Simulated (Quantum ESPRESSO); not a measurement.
# MgS (F-43m): modes at Γ and the response to a field, part 3 of 4

Aim: the zone-centre modes of MgS (F-43m).

Quantum ESPRESSO 7.5; DFT LDA, scalar-relativistic, plane waves, PseudoDojo norm-conserving pseudopotentials.

So far. Step 6 (Modes with the sum rule): The rule moves no optical mode by more than 0.1 cm⁻¹. Step 7 (Modes along a direction of q (1 0 0)): The field moves one mode, from 343 to 431 cm⁻¹; the others stay.

### Step 9. Zone-centre response, volume × 0.94

It starts from a fresh copy of the ground state of step 8.

File ph.in:

```
phonons
 &inputph
    prefix='x',
    outdir='./tmp',
    fildyn='s.dyn',
    tr2_ph=1.0d-18,
    epsil=.true.,
 /
0.000000000000 0.000000000000 0.000000000000
```

Launch:

```bash
$ OMP_NUM_THREADS=1 mpirun -n 4 ph.x -nk 4 -in ph.in > ph.out
```

The log of the run:

```text
[banners, grids, parts of the stress and lines that vanish by symmetry left out]
[banner, memory and clock lines left out]
Program PHONON v.7.5

     ./tmp/x.save/

     IMPORTANT: XC functional enforced from input :
     Exchange-correlation= PW
                           (   1   4   0   0   0   0   0)
     Any further DFT definition will be discarded
     Please, verify this is what you really want

     G-vector sticks info

     Reading collected, re-writing distributed wavefunctions in ./tmp/

     Number and degeneracy of irreps per q-point
       N         xq(1)         xq(2)         xq(3)   N irreps
       1   0.000000000   0.000000000   0.000000000       2
        3   3

     Calculation of q =    0.0000000   0.0000000   0.0000000

     phonons

     bravais-lattice index     =            0
     lattice parameter (alat)  =       7.3254  a.u.
     unit-cell volume          =     277.9526 (a.u.)^3
     number of atoms/cell      =            2
     number of atomic types    =            2
     kinetic-energy cut-off    =      92.0000  Ry
     charge density cut-off    =     368.0000  Ry
     convergence threshold     =      1.0E-18
     beta                      =       0.7000
     number of iterations used =            4
     Exchange-correlation= PW
                           (   1   4   0   0   0   0   0)

     celldm(1)=    7.32535  celldm(2)=    0.00000  celldm(3)=    0.00000
     celldm(4)=    0.00000  celldm(5)=    0.00000  celldm(6)=    0.00000

     crystal axes: (cart. coord. in units of alat)
               a(1) = ( -0.7071  0.0000  0.7071 )
               a(2) = (  0.0000  0.7071  0.7071 )
               a(3) = ( -0.7071  0.7071  0.0000 )

     reciprocal axes: (cart. coord. in units 2 pi/alat)
               b(1) = ( -0.7071 -0.7071  0.7071 )
               b(2) = (  0.7071  0.7071  0.7071 )
               b(3) = ( -0.7071  0.7071 -0.7071 )

     Atoms inside the unit cell:

     Cartesian axes

     site n.  atom      mass           positions (alat units)
        1  Mg     24.3050   tau(    1) = (    0.00000    0.00000    0.00000  )
        2  S      32.0600   tau(    2) = (   -1.06066    1.06066    1.06066  )

     Computing dynamical matrix for
                    q = (   0.0000000   0.0000000   0.0000000 )

     25 Sym.Ops. (with q -> -q+G )

     G cutoff =  500.2018  (  33223 G-vectors)     FFT grid: ( 45, 45, 45)
     number of k points=    29
                       cart. coord. in units 2pi/alat
        k(    1) = (   0.0000000   0.0000000   0.0000000), wk =   0.0039062
        k(    2) = (  -0.0883883   0.0883883  -0.0883883), wk =   0.0312500
        k(    3) = (  -0.1767767   0.1767767  -0.1767767), wk =   0.0312500
        [... further k-points left out ...]

     PseudoPot. # 1 for Mg read from file:
     ./pseudo/Mg.upf
     Pseudo is Norm-conserving, Zval = 10.0
     Using radial grid of 1510 points,  4 beta functions with:
                l(1) =   0
                l(2) =   0
                l(3) =   1
                l(4) =   1

     PseudoPot. # 2 for S  read from file:
     ./pseudo/S.upf
     Pseudo is Norm-conserving + core correction, Zval =  6.0
     Using radial grid of 1132 points,  6 beta functions with:
                l(1) =   0
                l(2) =   0
                l(3) =   1
                l(4) =   1
                l(5) =   2
                l(6) =   2

     Mode symmetry, T_d (-43m)  point group:

     Electric field:
     Dielectric constant
     Born effective charges as d Force / d E

     Atomic displacements:
     There are    2 irreducible representations

     Representation     1      3 modes -  To be done

     Representation     2      3 modes -  To be done

     Alpha used in Ewald sum =   2.8000

     Electric Fields Calculation

      iter #   1   av.it.:   7.1
      thresh= 1.000E-02 alpha_mix =  0.700 |ddv_scf|^2 =  1.692E-07

      iter #   2   av.it.:  12.9
      thresh= 4.114E-05 alpha_mix =  0.700 |ddv_scf|^2 =  2.231E-08

      iter #   3   av.it.:  12.5
      thresh= 1.494E-05 alpha_mix =  0.700 |ddv_scf|^2 =  1.068E-10

      iter #   4   av.it.:  12.8
      thresh= 1.033E-06 alpha_mix =  0.700 |ddv_scf|^2 =  9.752E-13

      iter #   5   av.it.:  12.4
      thresh= 9.875E-08 alpha_mix =  0.700 |ddv_scf|^2 =  5.021E-15

      iter #   6   av.it.:  12.7
      thresh= 7.086E-09 alpha_mix =  0.700 |ddv_scf|^2 =  2.810E-17

      iter #   7   av.it.:  13.6
      thresh= 5.301E-10 alpha_mix =  0.700 |ddv_scf|^2 =  1.021E-19

     End of electric fields calculation

          Dielectric constant in cartesian axis

          (       4.235340474       0.000000000      -0.000000000 )
          (       0.000000000       4.235340474       0.000000000 )
          (      -0.000000000       0.000000000       4.235340474 )

          Effective charges (d Force / dE) in cartesian axis without acoustic sum rule applied (asr)

           atom    1  Mg    Mean Z*:        1.83962
      Ex  (        1.83962        0.00000       -0.00000 )
      Ey  (        0.00000        1.83962        0.00000 )
      Ez  (        0.00000        0.00000        1.83962 )
           atom    2  S     Mean Z*:       -1.84219
      Ex  (       -1.84219        0.00000        0.00000 )
      Ey  (       -0.00000       -1.84219       -0.00000 )
      Ez  (        0.00000       -0.00000       -1.84219 )

          Effective charges Sum: Mean:       -0.00257
             -0.00257        0.00000        0.00000
              0.00000       -0.00257       -0.00000
              0.00000        0.00000       -0.00257

          Effective charges (d Force / dE) in cartesian axis with asr applied:
           atom    1  Mg    Mean Z*:        1.84090
      E*x (        1.84090        0.00000       -0.00000 )
      E*y (        0.00000        1.84090        0.00000 )
      E*z (        0.00000        0.00000        1.84090 )
           atom    2  S     Mean Z*:       -1.84090
      E*x (       -1.84090       -0.00000        0.00000 )
      E*y (       -0.00000       -1.84090       -0.00000 )
      E*z (       -0.00000       -0.00000       -1.84090 )

     Representation #   1 modes #   1   2   3

     Self-consistent Calculation

      iter #   1   av.it.:   6.9
      thresh= 1.000E-02 alpha_mix =  0.700 |ddv_scf|^2 =  1.252E-07

      iter #   2   av.it.:  13.0
      thresh= 3.539E-05 alpha_mix =  0.700 |ddv_scf|^2 =  1.482E-08

      iter #   3   av.it.:  12.6
      thresh= 1.217E-05 alpha_mix =  0.700 |ddv_scf|^2 =  1.338E-10

      iter #   4   av.it.:  12.6
      thresh= 1.157E-06 alpha_mix =  0.700 |ddv_scf|^2 =  4.058E-13

      iter #   5   av.it.:  13.1
      thresh= 6.370E-08 alpha_mix =  0.700 |ddv_scf|^2 =  5.393E-15

      iter #   6   av.it.:  13.1
      thresh= 7.344E-09 alpha_mix =  0.700 |ddv_scf|^2 =  3.134E-17

      iter #   7   av.it.:  13.5
      thresh= 5.598E-10 alpha_mix =  0.700 |ddv_scf|^2 =  5.855E-20

     End of self-consistent calculation

     Convergence has been achieved

     Representation #   2 modes #   4   5   6

     Self-consistent Calculation

      iter #   1   av.it.:   8.9
      thresh= 1.000E-02 alpha_mix =  0.700 |ddv_scf|^2 =  1.401E-06

      iter #   2   av.it.:  13.8
      thresh= 1.183E-04 alpha_mix =  0.700 |ddv_scf|^2 =  1.187E-08

      iter #   3   av.it.:  13.7
      thresh= 1.090E-05 alpha_mix =  0.700 |ddv_scf|^2 =  1.315E-09

      iter #   4   av.it.:  13.0
      thresh= 3.626E-06 alpha_mix =  0.700 |ddv_scf|^2 =  1.889E-11

      iter #   5   av.it.:  13.4
      thresh= 4.346E-07 alpha_mix =  0.700 |ddv_scf|^2 =  1.898E-13

      iter #   6   av.it.:  13.6
      thresh= 4.357E-08 alpha_mix =  0.700 |ddv_scf|^2 =  8.173E-16

      iter #   7   av.it.:  13.5
      thresh= 2.859E-09 alpha_mix =  0.700 |ddv_scf|^2 =  1.415E-17

      iter #   8   av.it.:  13.9
      thresh= 3.761E-10 alpha_mix =  0.700 |ddv_scf|^2 =  2.267E-19

     End of self-consistent calculation

     Convergence has been achieved

     Number of q in the star =    1
     List of q in the star:
          1   0.000000000   0.000000000   0.000000000

          Dielectric constant in cartesian axis

          (       4.235340474       0.000000000      -0.000000000 )
          (       0.000000000       4.235340474       0.000000000 )
          (      -0.000000000       0.000000000       4.235340474 )

          Effective charges (d Force / dE) in cartesian axis without acoustic sum rule applied (asr)

           atom    1  Mg    Mean Z*:        1.83962
      Ex  (        1.83962        0.00000       -0.00000 )
      Ey  (        0.00000        1.83962        0.00000 )
      Ez  (        0.00000        0.00000        1.83962 )
           atom    2  S     Mean Z*:       -1.84219
      Ex  (       -1.84219        0.00000        0.00000 )
      Ey  (       -0.00000       -1.84219       -0.00000 )
      Ez  (        0.00000       -0.00000       -1.84219 )

          Effective charges Sum: Mean:       -0.00257
             -0.00257        0.00000        0.00000
              0.00000       -0.00257       -0.00000
              0.00000        0.00000       -0.00257

          Effective charges (d Force / dE) in cartesian axis with asr applied:
           atom    1  Mg    Mean Z*:        1.84090
      E*x (        1.84090        0.00000       -0.00000 )
      E*y (        0.00000        1.84090        0.00000 )
      E*z (        0.00000        0.00000        1.84090 )
           atom    2  S     Mean Z*:       -1.84090
      E*x (       -1.84090       -0.00000        0.00000 )
      E*y (       -0.00000       -1.84090       -0.00000 )
      E*z (       -0.00000       -0.00000       -1.84090 )

     Diagonalizing the dynamical matrix

     q = (    0.000000000   0.000000000   0.000000000 )

 **************************************************************************
     freq (    1) =       0.125393 [THz] =       4.182656 [cm-1]
     freq (    2) =       0.125393 [THz] =       4.182656 [cm-1]
     freq (    3) =       0.125393 [THz] =       4.182656 [cm-1]
     freq (    4) =      11.304924 [THz] =     377.091669 [cm-1]
     freq (    5) =      11.304924 [THz] =     377.091669 [cm-1]
     freq (    6) =      11.304924 [THz] =     377.091669 [cm-1]
 **************************************************************************

     Mode symmetry, T_d (-43m)  point group:

     freq (   1-   3) =          4.2  [cm-1]   --> T_2  G_15 P_4   I+R
     freq (   4-   6) =        377.1  [cm-1]   --> T_2  G_15 P_4   I+R
```

Wall time 1.8 min (4 MPI ranks of Intel Xeon Platinum 8375C at 2.90GHz (Ice Lake), shared host); 7.3 min of CPU time.

Read from the output:

| Property | Result |
| --- | --- |
| miss of the charge sum rule | 0.002570 e |
| largest acoustic frequency at the zone centre before the sum rule | 4.18 cm⁻¹ |
| highest optical zone-centre mode (no LO-TO term) | 377.1 cm⁻¹ |
| lowest optical zone-centre mode | 377.1 cm⁻¹ |
| mean high-frequency dielectric constant | 4.235 |
| largest Born charge in size (third of the trace) | 1.842 e |

Born charge (rows field, columns displacement), before the sum rule (e), principal values of the symmetric part by kind of site:

| atom | atoms with these values | low | middle | high | mean |
| --- | --- | --- | --- | --- | --- |
| Mg1 | 1 | 1.84 | 1.84 | 1.84 | 1.84 |
| S2 | 1 | -1.84 | -1.84 | -1.84 | -1.84 |

In full for S2:

```
-1.84  0.00  0.00
 0.00 -1.84  0.00
 0.00  0.00 -1.84
```

High-frequency dielectric tensor:

```
4.24 0.00 0.00
0.00 4.24 0.00
0.00 0.00 4.24
```

The highest optical mode without the LO-TO term lies at 377.1 cm⁻¹.

### Step 10. Self-consistent run for the response, volume × 0.97

File scf.in:

```
 &control
    calculation='scf',
    prefix='x',
    outdir='./tmp',
    pseudo_dir='./pseudo',
    tprnfor=.true.,
    tstress=.true.,
 /
 &system
    ibrav=0,
    nat=2,
    ntyp=2,
    ecutwfc=92.0,
    occupations='fixed',
    nbnd=10,
 /
 &electrons
    conv_thr=1.0d-12,
    mixing_beta=0.7,
    electron_maxstep=100,
 /
ATOMIC_SPECIES
 Mg     24.3050  Mg.upf
 S      32.0600  S.upf
CELL_PARAMETERS angstrom
    -2.769891098    0.000000000    2.769891098
     0.000000000    2.769891098    2.769891098
    -2.769891098    2.769891098    0.000000000
ATOMIC_POSITIONS crystal
 Mg     0.000000000   0.000000000   0.000000000
 S      0.750000000   0.750000000   0.750000000
K_POINTS automatic
 8 8 8 0 0 0
```

Launch:

```bash
$ OMP_NUM_THREADS=1 mpirun -n 4 pw.x -nk 4 -in scf.in > scf.out
```

The log of the run:

```text
[banners, grids, parts of the stress and lines that vanish by symmetry left out]
[banner, memory and clock lines left out]
Program PWSCF v.7.5

[...]
kinetic-energy cutoff     =      92.0000  Ry
     charge density cutoff     =     368.0000  Ry
     scf convergence threshold =      1.0E-12
[...]
Exchange-correlation= SLA  PW   NOGX NOGC
                           (   1   4   0   0   0   0   0)
[...]
24 Sym. Ops. (no inversion) found
[...]
number of k points=    29
[...]
End of self-consistent calculation
[...]
highest occupied, lowest unoccupied level (ev):     3.4694    6.9769
!    total energy              =    -140.88559803 Ry
[...]
convergence has been achieved in  11 iterations
[...]
atom    1 type  1   force =    -0.00000000   -0.00000000    0.00000000
     atom    2 type  2   force =     0.00000000    0.00000000   -0.00000000
     Total force =     0.000000     Total SCF correction =     0.000000
[...]
total   stress  (Ry/bohr**3)                   (kbar)     P=       19.86
[...]
XML data file, charge density, pseudopotentials, collected wavefunctions
```

Run time: 9.9 s. Hardware: 4 MPI ranks; 39 s of CPU time.

Read from the output:

```yaml
volume_per_atom: 21.25 Å³
pressure: 1.986 GPa
gap_on_the_k_mesh: 3.507 eV
```

### Step 11. Zone-centre response, volume × 0.97

It starts from a fresh copy of the ground state of step 10.

ph.in is that of step 9.

Launch:

```bash
$ OMP_NUM_THREADS=1 mpirun -n 4 ph.x -nk 4 -in ph.in > ph.out
```

The log of the run:

```text
[banners, grids, parts of the stress and lines that vanish by symmetry left out]
[banner, memory and clock lines left out]
Program PHONON v.7.5

[...]
Exchange-correlation= PW
                           (   1   4   0   0   0   0   0)
[...]
kinetic-energy cut-off    =      92.0000  Ry
     charge density cut-off    =     368.0000  Ry
     convergence threshold     =      1.0E-18
[...]
Exchange-correlation= PW
                           (   1   4   0   0   0   0   0)
[...]
q = (   0.0000000   0.0000000   0.0000000 )
     25 Sym.Ops. (with q -> -q+G )
     G cutoff =  510.7886  (  34327 G-vectors)     FFT grid: ( 45, 45, 45)
     number of k points=    29
[...]
Mode symmetry, T_d (-43m)  point group:
[...]
Dielectric constant
[...]
End of electric fields calculation
          Dielectric constant in cartesian axis
          (       4.221860134       0.000000000       0.000000000 )
[...]
Ey  (        0.00000        1.85704       -0.00000 )
      Ez  (        0.00000        0.00000        1.85704 )
           atom    2  S     Mean Z*:       -1.85955
      Ex  (       -1.85955       -0.00000       -0.00000 )
      Ey  (       -0.00000       -1.85955        0.00000 )
      Ez  (       -0.00000        0.00000       -1.85955 )
          Effective charges Sum: Mean:       -0.00251
[...]
Effective charges (d Force / dE) in cartesian axis with asr applied:
           atom    1  Mg    Mean Z*:        1.85829
[...]
atom    2  S     Mean Z*:       -1.85829
[...]
q = (    0.000000000   0.000000000   0.000000000 )
[...]
freq (    1) =       0.131814 [THz] =       4.396836 [cm-1]
     freq (    2) =       0.131814 [THz] =       4.396836 [cm-1]
     freq (    3) =       0.131814 [THz] =       4.396836 [cm-1]
     freq (    4) =      10.785324 [THz] =     359.759680 [cm-1]
     freq (    5) =      10.785324 [THz] =     359.759680 [cm-1]
     freq (    6) =      10.785324 [THz] =     359.759680 [cm-1]
[...]
Mode symmetry, T_d (-43m)  point group:
     freq (   1-   3) =          4.4  [cm-1]   --> T_2  G_15 P_4   I+R
     freq (   4-   6) =        359.8  [cm-1]   --> T_2  G_15 P_4   I+R
```

Wall time 2 min (4 MPI ranks); 7.8 min of CPU time.

Numbers from this step:

| Item | Value |
| --- | --- |
| miss of the charge sum rule | 0.002510 e |
| largest acoustic frequency at the zone centre before the sum rule | 4.4 cm⁻¹ |
| highest optical zone-centre mode (no LO-TO term) | 359.8 cm⁻¹ |
| lowest optical zone-centre mode | 359.8 cm⁻¹ |
| mean high-frequency dielectric constant | 4.222 |
| largest Born charge in size (third of the trace) | 1.860 e |

Born charge (rows field, columns displacement), before the sum rule (e), principal values of the symmetric part by kind of site:

| atom | atoms with these values | low | middle | high | mean |
| --- | --- | --- | --- | --- | --- |
| Mg1 | 1 | 1.86 | 1.86 | 1.86 | 1.86 |
| S2 | 1 | -1.86 | -1.86 | -1.86 | -1.86 |

In full for S2:

```
-1.86  0.00  0.00
 0.00 -1.86  0.00
 0.00  0.00 -1.86
```

The highest optical mode without the LO-TO term lies at 359.8 cm⁻¹, -17.3 from the run before.

### Step 12. Self-consistent run for the response, volume × 1.03

Changes to scf.in since step 10:

```diff
@@ -25,5 +25,5 @@
 CELL_PARAMETERS angstrom
-    -2.769891098    0.000000000    2.769891098
-     0.000000000    2.769891098    2.769891098
-    -2.769891098    2.769891098    0.000000000
+    -2.825863574    0.000000000    2.825863574
+     0.000000000    2.825863574    2.825863574
+    -2.825863574    2.825863574    0.000000000
 ATOMIC_POSITIONS crystal
```

Launch:

```bash
$ OMP_NUM_THREADS=1 mpirun -n 4 pw.x -nk 4 -in scf.in > scf.out
```

The log of the run:

```text
[banners, grids, parts of the stress and lines that vanish by symmetry left out]
[banner, memory and clock lines left out]
Program PWSCF v.7.5

[...]
kinetic-energy cutoff     =      92.0000  Ry
     charge density cutoff     =     368.0000  Ry
     scf convergence threshold =      1.0E-12
[...]
Exchange-correlation= SLA  PW   NOGX NOGC
                           (   1   4   0   0   0   0   0)
[...]
24 Sym. Ops. (no inversion) found
[...]
number of k points=    29
[...]
End of self-consistent calculation
[...]
highest occupied, lowest unoccupied level (ev):     2.9529    6.1568
!    total energy              =    -140.88565771 Ry
[...]
convergence has been achieved in  11 iterations
[...]
atom    1 type  1   force =     0.00000000   -0.00000000    0.00000000
     atom    2 type  2   force =    -0.00000000    0.00000000   -0.00000000
     Total force =     0.000000     Total SCF correction =     0.000000
[...]
total   stress  (Ry/bohr**3)                   (kbar)     P=      -17.13
[...]
XML data file, charge density, pseudopotentials, collected wavefunctions
```

Elapsed: 7.3 s, on 4 MPI ranks.

Numbers from this step:

```yaml
volume_per_atom: 22.57 Å³
pressure: -1.713 GPa
gap_on_the_k_mesh: 3.204 eV
```

[end of part 3 of 4]

[Host names and launcher messages were left out of these logs when they were recorded.]

[Logs are printed without paths, hosts, clocks, repeated set-up lines and the standing remarks that a program may print on its own settings, such as how far it seeks lower states.]

[Hosts, paths, dates, database ids (printed as entryN), source tags and the programs' standing remarks are cut or masked in the printed files.]
